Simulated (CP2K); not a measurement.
**Inner-shell spectrum of boroxine**

Wanted: line positions and strengths at the B K edge of boroxine.

Method: linear-response TDDFT with core-valence separation, all-electron GAPW, in CP2K 2026.2.

## Step 1: Set-up

Bond lengths: B1–O2 1.475 Å, O2–B3 1.475 Å, B3–O4 1.483 Å, O4–B5 1.478 Å, B1–O6 1.482 Å, B5–O6 1.478 Å, B1–H7 1.183 Å, B3–H8 1.183 Å, B5–H9 1.182 Å. Angles: B1–O2–B3 102.4°, O2–B1–O6 119.5°, O2–B1–H7 115.8°, O6–B1–H7 116.3°, O2–B3–O4 119.5°, O2–B3–H8 115.8°, O4–B3–H8 116.3°, B3–O4–B5 107.0°, O4–B5–O6 119.9°, O4–B5–H9 116.0°, O6–B5–H9 116.0°, B1–O6–B5 107.0°.

## Step 2: Relaxing the start structure

The start structure is a rough guess, built from the bonding pattern.

File run.inp:

```
&GLOBAL
  PROJECT mol
  RUN_TYPE GEO_OPT
  PRINT_LEVEL LOW
  PREFERRED_DIAG_LIBRARY SCALAPACK
&END GLOBAL
&MOTION
  &GEO_OPT
    OPTIMIZER BFGS
    MAX_ITER 60
    MAX_FORCE 6.0E-4
    MAX_DR 6.0E-3
    RMS_DR 3.0E-3
  &END GEO_OPT
&END MOTION
&FORCE_EVAL
  &DFT
    BASIS_SET_FILE_NAME BASIS_MOLOPT_UZH
    POTENTIAL_FILE_NAME POTENTIAL_UZH
    CHARGE 0
    &MGRID
      CUTOFF 320
      REL_CUTOFF 40
    &END MGRID
    &SCF
      EPS_SCF 1.0E-6
      MAX_SCF 60
    &END SCF
    &XC
      &XC_FUNCTIONAL PBE
      &END XC_FUNCTIONAL
    &END XC
  &END DFT
  &SUBSYS
    &CELL
      ABC 12 12 12
      PERIODIC XYZ
    &END CELL
    &TOPOLOGY
      &CENTER_COORDINATES
      &END CENTER_COORDINATES
    &END TOPOLOGY
    &COORD
      B    -0.362200    1.159200    0.497900
      O    -0.589700   -0.091100    1.247200
      B    -0.714000   -1.088600    0.167400
      O     0.391900   -1.251600   -0.806600
      B     1.318000   -0.117500   -0.603500
      O     0.783400    1.250700   -0.438600
      H    -1.333600    1.764600    0.198000
      H    -1.807800   -1.265700   -0.247500
      H     2.314000   -0.360000   -0.014300
    &END COORD
    &KIND B
      BASIS_SET TZV2P-MOLOPT-PBE-GTH-q3
      POTENTIAL GTH-PBE-q3
    &END KIND
    &KIND O
      BASIS_SET TZV2P-MOLOPT-PBE-GTH-q6
      POTENTIAL GTH-PBE-q6
    &END KIND
    &KIND H
      BASIS_SET TZV2P-MOLOPT-PBE-GTH-q1
      POTENTIAL GTH-PBE-q1
    &END KIND
  &END SUBSYS
&END FORCE_EVAL
```

The run is started by

```
OMP_NUM_THREADS=2 cp2k.psmp -i run.inp -o run.out
```

Numbers of over 12 decimals in the logs are rounded to 6 here.

Output:

```text
 [... set-up and first SCF ...]
    16 DIIS/Diag.  0.11E-05    1.0     0.00000067       -58.4528954304 -1.22E-12
  *** SCF run converged in    16 steps ***
  Electronic density on regular grids:        -29.9999999698        0.0000000302
  Core density on regular grids:               29.9999999975       -0.0000000025
  Total charge density on r-space grids:        0.0000000277
  Total charge density g-space grids:           0.0000000277
  Overlap energy of the core charge distribution:               6.44253e-06
[...]
Total charge density on r-space grids:        0.0000001027
  Total charge density g-space grids:           0.0000001027
  Overlap energy of the core charge distribution:               7.6493e-06
  Self energy of the core charge distribution:               -147.007120
  Core Hamiltonian energy:                                     43.359531
  Hartree energy:                                              59.957045
  Exchange-correlation energy:                                -14.866625
  Total energy:                                               -58.557161
 ENERGY| Total FORCE_EVAL ( QS ) energy [hartree]            -58.557161
```

Elapsed: 8.1 min, on 2 threads of Arm Neoverse V2, shared host; peak memory 0.99 GiB; 14 min of CPU time.

The optimisation converged. Bond lengths (Å): B1–O2 1.387, B1–O6 1.387, O2–B3 1.387, B3–O4 1.387, O4–B5 1.391, B5–O6 1.390, B–H 1.192.

## Step 3: B K edge, PBEh(45%), aug-cc-pVDZ

One atom of each bonding pattern is excited: B1 (bonded to 2 O and H), counted 3 times.

File run.inp:

```
&GLOBAL
  PROJECT mol
  RUN_TYPE ENERGY
  PRINT_LEVEL LOW
  PREFERRED_DIAG_LIBRARY SCALAPACK
&END GLOBAL
&FORCE_EVAL
  &DFT
    BASIS_SET_FILE_NAME EMSL_BASIS_SETS
    POTENTIAL_FILE_NAME POTENTIAL
    AUTO_BASIS RI_XAS MEDIUM
    CHARGE 0
    &MGRID
      CUTOFF 300
      REL_CUTOFF 50
      NGRIDS 5
    &END MGRID
    &QS
      METHOD GAPW
    &END QS
    &POISSON
      PERIODIC NONE
      PSOLVER WAVELET
    &END POISSON
    &SCF
      SCF_GUESS ATOMIC
      EPS_SCF 1.0E-07
      MAX_SCF 60
    &END SCF
    &XC
      &XC_FUNCTIONAL
        &HYB_GGA_XC_PBEH
          _BETA 0.45
        &END HYB_GGA_XC_PBEH
      &END XC_FUNCTIONAL
      &HF
        FRACTION 0.45
        &MEMORY
          MAX_MEMORY 3600
        &END MEMORY
      &END HF
    &END XC
    &XAS_TDP
      &DONOR_STATES
        DEFINE_EXCITED BY_INDEX
        ATOM_LIST 1
        STATE_TYPES 1s
        N_SEARCH 6
        LOCALIZE
      &END DONOR_STATES
      TAMM_DANCOFF T
      N_EXCITED 30
      GRID B 150 200
      &KERNEL
        RI_REGION 3
        &XC_FUNCTIONAL
          &HYB_GGA_XC_PBEH
            _BETA 0.45
          &END HYB_GGA_XC_PBEH
        &END XC_FUNCTIONAL
        &EXACT_EXCHANGE
          FRACTION 0.45
        &END EXACT_EXCHANGE
      &END KERNEL
    &END XAS_TDP
    &LOCALIZE
    &END LOCALIZE
  &END DFT
  &SUBSYS
    &CELL
      ABC 13 13 13
      PERIODIC NONE
    &END CELL
    &TOPOLOGY
      &CENTER_COORDINATES
      &END CENTER_COORDINATES
    &END TOPOLOGY
    &COORD
      B    -0.473204    1.254975    0.358284
      O    -1.301985    0.146346    0.440180
      B    -0.830359   -1.108688    0.083923
      O     0.475425   -1.261609   -0.358427
      B     1.301380   -0.145883   -0.446370
      O     0.829863    1.113395   -0.094264
      H    -0.877149    2.329048    0.681999
      H    -1.549605   -2.057303    0.159888
      H     2.425633   -0.270282   -0.825214
    &END COORD
    &KIND B
      BASIS_SET aug-cc-pVDZ
      POTENTIAL ALL
    &END KIND
    &KIND O
      BASIS_SET aug-cc-pVDZ
      POTENTIAL ALL
    &END KIND
    &KIND H
      BASIS_SET aug-cc-pVDZ
      POTENTIAL ALL
    &END KIND
  &END SUBSYS
&END FORCE_EVAL
```

Output:

```text
[banner, memory and clock lines left out]
 [... set-up lines ...]
 [... banner ...]
 TOTAL NUMBERS AND MAXIMUM NUMBERS
  Total number of            - Atomic kinds:                                   3
                             - Atoms:                                          9
                             - Shell sets:                                    63
                             - Shells:                                        69
                             - Primitive Cartesian functions:                123
                             - Cartesian basis functions:                    177
                             - Spherical basis functions:                    165
  Maximum angular momentum of the orbital basis functions:                     2
 SCF PARAMETERS         Density guess:                                    ATOMIC
                        max_scf:                                              60
                        max_scf_history:                                       0
                        max_diis:                                              4
                        eps_scf:                                        1.00E-07
                        eps_scf_history:                                0.00E+00
                        eps_diis:                                       1.00E-01
                        eps_eigval:                                     1.00E-05
                        level_shift [a.u.]:                             0.000000
                        Mixing method:                           DIRECT_P_MIXING
                        No outer SCF
 Extrapolation method: initial_guess
 Number of electrons:                                                         42
 Number of occupied orbitals:                                                 21
 Number of molecular orbitals:                                                21
 Number of orbital functions:                                                165
 Number of independent orbital functions:                                    165
 SCF WAVEFUNCTION OPTIMIZATION
  Step     Update method      Time    Convergence         Total energy    Change
     1 P_Mix/Diag. 0.40E+00    9.0     0.52684512      -303.1638308261 -3.03E+02
     2 P_Mix/Diag. 0.40E+00    2.3     0.34080597      -302.5392364955  6.25E-01
     3 P_Mix/Diag. 0.40E+00    2.3     0.23523234      -302.2649513995  2.74E-01
     4 P_Mix/Diag. 0.40E+00    2.3     0.15822829      -302.1393649396  1.26E-01
     5 P_Mix/Diag. 0.40E+00    2.3     0.10583792      -302.0785773727  6.08E-02
     6 P_Mix/Diag. 0.40E+00    2.3     0.07067079      -302.0475705864  3.10E-02
     7 DIIS/Diag.  0.32E-02    2.3     0.05647870      -302.0310311779  1.65E-02
     8 DIIS/Diag.  0.19E-03    2.3     0.00052369      -302.0094210395  2.16E-02
     9 DIIS/Diag.  0.11E-03    2.3     0.00055137      -302.0094211093 -6.97E-08
    10 DIIS/Diag.  0.13E-03    2.3     0.00040720      -302.0094210856  2.36E-08
    11 DIIS/Diag.  0.43E-04    2.3     0.00010892      -302.0094211372 -5.16E-08
    12 DIIS/Diag.  0.72E-05    2.3     0.00000308      -302.0094211435 -6.31E-09
    13 DIIS/Diag.  0.15E-05    2.3     0.00000066      -302.0094211435 -3.94E-11
    14 DIIS/Diag.  0.30E-06    2.3     0.00000027      -302.0094211435 -2.79E-12
    15 DIIS/Diag.  0.12E-06    2.3     0.00000008      -302.0094211435 -1.71E-13
  *** SCF run converged in    15 steps ***
  Electronic density on regular grids:        -30.8977656690       11.1022343310
  Core density on regular grids:               42.0000000000       -0.0000000000
  Hard and soft densities (Lebedev):         -205.6641980058     -194.5619634789
  Total Rho_soft + Rho1_hard - Rho1_soft      -42.0000001959
  Total charge density (r-space):              -0.0000001959
  Total Rho_soft + Rho0_soft (g-space):        -0.0000003145
  Overlap energy of the core charge distribution:               2.98197e-05
  Self energy of the core charge distribution:               -271.718796
  Core Hamiltonian energy:                                    -37.077100
  Hartree energy:                                              87.452179
  Exchange-correlation energy:                                 -9.078829
  Hartree-Fock Exchange energy:                               -16.931646
  GAPW| Exc from hard and soft atomic rho1:                   -12.918863
  GAPW| local Eh = 1 center integrals:                        -41.736396
  Total energy:                                              -302.009421
  !===========================================================================!
  !                              XAS TDP                                      !
  !    Starting TDDFPT driven X-rays absorption spectroscopy calculations     !
  !===========================================================================!
  # Create and initialize the XAS_TDP environment
 LOCALIZE| The spread relative to a set of orbitals is computed
 LOCALIZE| Orbitals to be localized: Those with index between          1 and        6
 LOCALIZE| Spread defined by the Berry phase operator
 LOCALIZE| Optimal unitary transformation generated by Jacobi algorithm
  XAS_TDP| Reference calculation: Restricted Closed-Shell Kohn-Sham
  XAS_TDP| Tamm-Dancoff Approximation (TDA): On
  XAS_TDP| Transition Dipole Representation: VELOCITY
  XAS_TDP| EPS_PGF_XAS: 1.0E-05 (= EPS_PGF_ORB)
  XAS_TDP| EPS_FILTER: 1.0E-10
  XAS_TDP| Radial Grid(s) Info: Kind,  na,  nr
                                   B, 150, 200
  XAS_TDP| RI Region's Radius:  3.00 Ang
  XAS_TDP| XC Kernel Functional(s) used for the kernel:
 [... set-up lines ...]
  XAS_TDP| Exact Exchange Kernel: Yes
  EXACT_EXCHANGE| Scale: 0.450
  EXACT_EXCHANGE| Potential : Coulomb
  EXACT_EXCHANGE| EPS_SCREENING: 1.0E-08
  XAS_TDP| Overlap matrix occupation:  1.00
  # Localizing core orbitals for better identification
    Spread Functional     sum_in -w_i ln(|z_in|^2)    sum_in w_i(1-|z_in|^2)
                          sum_in w_i(1-|z_in|^2)/n
    Initial Spread (Berry) :                 0.6094946318        0.6086783826
                                             0.1014463971
    Localization by iterative Jacobi rotation
    Localization  for spin   1 converged in      2 iterations
    Spread Functional     sum_in -w_i ln(|z_in|^2)    sum_in w_i(1-|z_in|^2)
                          sum_in w_i(1-|z_in|^2)/n
    Total Spread (Berry) :                   0.5978167389        0.5970288450
                                             0.0995048075
  # Diagonalize localized MOs wrt the KS matrix in the subspace of each excited
    atom for better donor state identification.
  # Assign the relevant subset of the    6  lowest energy MOs to excited atoms
                    Associated    Associated        Distance to   MO spread (Ang^2)
  Spin  MO index    atom index     atom kind    MO center (Ang)   -w_i ln(|z_ij|^2)
     1         6             1             B          3.046E-04           4.082E-02
  # Integrating the xc kernel on the atomic grids ...
      Excited atom, natoms in RI_REGION:
                 1                    7
  # Computing the RI 3-center Coulomb integrals ...
  # Computing the RI 3-center Exchange integrals for batch    1(/   1) of 1 atoms of kind: B
  # Start of calculations for donor state of type 1s for atom   1 of kind B
    The following localized MO(s) have been associated with the donor state(s)
    based on the overlap with the components of a minimal STO basis:
                                             Spin   MO index     overlap(sum)
                                                1          6          1.00495
    The next best overlap for spin 1 is 0.00000 for MO with index    1
    Mulliken population analysis retricted to the associated MO(s) yields:
                                                  Spin  MO index     charge
                                                     1         6      1.006
    Calculations done:
    First singlet XAS excitation energy (eV):                187.018266
  !===========================================================================!
  !     End of TDDFPT driven X-rays absorption spectroscopy calculations      !
  !===========================================================================!
 ENERGY| Total FORCE_EVAL ( QS ) energy [hartree]           -302.009421
```

It took 48 s on 2 threads; peak memory 1.7 GiB; 81 s of CPU time.

165 basis functions. The leading line of an atom is its first one with 35 % of the strongest within 2.5 eV of its lowest line over the strength cut. The first lines with a strength over 0.0015, states within 0.01 eV together:

```
                             atom  energy (eV)  states  strength, one atom
B1 (bonded to 2 O and H), 3 alike       187.02       1              0.0792
                                        191.13       1              0.0039
                                        191.74       1              0.0064
                                        192.01       1              0.0029
                                        192.64       1              0.0039
                                        192.74       1              0.0077
                                        193.66       1              0.0044
```

On this uncorrected scale the thresholds (GW2X ionisation energy less its shift, from the run below) lie at B1 192.9 eV; lines above them are discretised continuum.

Broadened with Gaussians of full width 0.5 eV, alike atoms added (oscillator strength per eV; rows of zeros left out):

```
E (eV)    sum
186.25  0.001
186.50  0.023
186.75  0.202
187.00  0.442
187.25  0.246
187.50  0.035
187.75  0.001
190.75  0.004
191.00  0.018
191.25  0.022
191.50  0.025
191.75  0.044
192.00  0.034
192.25  0.018
192.50  0.042
192.75  0.062
193.00  0.026
193.25  0.008
193.50  0.025
193.75  0.063
194.00  0.104
194.25  0.085
194.50  0.080
194.75  0.062
195.00  0.017
195.25  0.015
195.50  0.060
195.75  0.096
196.00  0.053
196.25  0.021
196.50  0.031
196.75  0.055
197.00  0.077
```

## Step 4: GW2X correction, B K edge

Changed: GW2X switched on. The orbitals of the earlier run with this functional and basis are copied in, so most of the SCF is skipped.

Changes to run.inp since step 3:

```diff
@@ -25,3 +25,3 @@
     &SCF
-      SCF_GUESS ATOMIC
+      SCF_GUESS RESTART
       EPS_SCF 1.0E-07
@@ -64,2 +64,4 @@
       &END KERNEL
+      &GW2X
+      &END GW2X
     &END XAS_TDP
```

Output:

```text
 [... SCF ...]
 Total energy:                                              -302.009421
 [...]
  # Start of calculations for donor state of type 1s for atom   1 of kind B
    The following localized MO(s) have been associated with the donor state(s)
    based on the overlap with the components of a minimal STO basis:
                                             Spin   MO index     overlap(sum)
                                                1          6          1.00495
    The next best overlap for spin 1 is 0.00000 for MO with index    1
    Mulliken population analysis retricted to the associated MO(s) yields:
                                                  Spin  MO index     charge
                                                     1         6      1.006
    - GW2X correction for donor MO with spin  1 and MO index    6:
                             iteration                convergence (eV)
                                     1                        7.353311
                                     2                        0.366217
                                     3                        0.000549
      Final GW2X shift for this donor MO (eV):   7.754542
    Calculations done:
    First singlet XAS excitation energy (eV):                194.772808
    Ionization potentials for XPS (GW2X):                    200.639448
  !===========================================================================!
  !     End of TDDFPT driven X-rays absorption spectroscopy calculations      !
  !===========================================================================!
 ENERGY| Total FORCE_EVAL ( QS ) energy [hartree]           -300.705964
```

Run time: 17 s. Hardware: 2 threads; peak memory 1.7 GiB; 28 s of CPU time.

The closing ENERGY line (-300.706 Ha) differs from the SCF total energy (-302.009 Ha); it is printed after the GW2X step and isn't used here.

Against PBEh(45%) in aug-cc-pVDZ, the leading line moves by +7.75 eV, to 194.77 eV.

```
atom  GW2X shift (eV)  core ionisation energy (eV)  leading line (eV)  term value (eV)
  B1             7.75                       200.64             194.77             5.87
```

## Step 5: Another functional, B K edge

Changed: functional from PBEh(45%) to PBE.

Changes to run.inp since step 3:

```diff
@@ -31,12 +31,5 @@
       &XC_FUNCTIONAL
-        &HYB_GGA_XC_PBEH
-          _BETA 0.45
-        &END HYB_GGA_XC_PBEH
+        &PBE
+        &END PBE
       &END XC_FUNCTIONAL
-      &HF
-        FRACTION 0.45
-        &MEMORY
-          MAX_MEMORY 3600
-        &END MEMORY
-      &END HF
     &END XC
@@ -56,9 +49,5 @@
         &XC_FUNCTIONAL
-          &HYB_GGA_XC_PBEH
-            _BETA 0.45
-          &END HYB_GGA_XC_PBEH
+          &PBE
+          &END PBE
         &END XC_FUNCTIONAL
-        &EXACT_EXCHANGE
-          FRACTION 0.45
-        &END EXACT_EXCHANGE
       &END KERNEL
```

Output:

```text
 [... SCF ...]
 Total energy:                                              -301.966841
 [...]
  # Start of calculations for donor state of type 1s for atom   1 of kind B
    The following localized MO(s) have been associated with the donor state(s)
    based on the overlap with the components of a minimal STO basis:
                                             Spin   MO index     overlap(sum)
                                                1          6          1.00928
    The next best overlap for spin 1 is 0.00000 for MO with index    1
    Mulliken population analysis retricted to the associated MO(s) yields:
                                                  Spin  MO index     charge
                                                     1         6      1.011
    Calculations done:
    First singlet XAS excitation energy (eV):                177.368868
  !===========================================================================!
  !     End of TDDFPT driven X-rays absorption spectroscopy calculations      !
  !===========================================================================!
 ENERGY| Total FORCE_EVAL ( QS ) energy [hartree]           -301.966841
```

Wall time 33 s (2 threads); peak memory 1.2 GiB.

Against PBEh(45%) in aug-cc-pVDZ, the leading line moves by -9.39 eV, to 177.63 eV; the strength of B1's goes from 0.0792 to 0.0329. The next line of B1 over the strength cut lies 1.21 eV higher, against 4.11.

(Continued in part 2 of 2.)

[Banner, clock and machine lines of the logs are left out without a mark of their own.]

[Logs are printed without paths, hosts, clocks, repeated set-up lines and the standing remarks that a program may print on its own settings, such as how far it seeks lower states.]

[Hosts, paths, dates, database ids (printed as entryN), source tags and the programs' standing remarks are cut or masked in the printed files.]
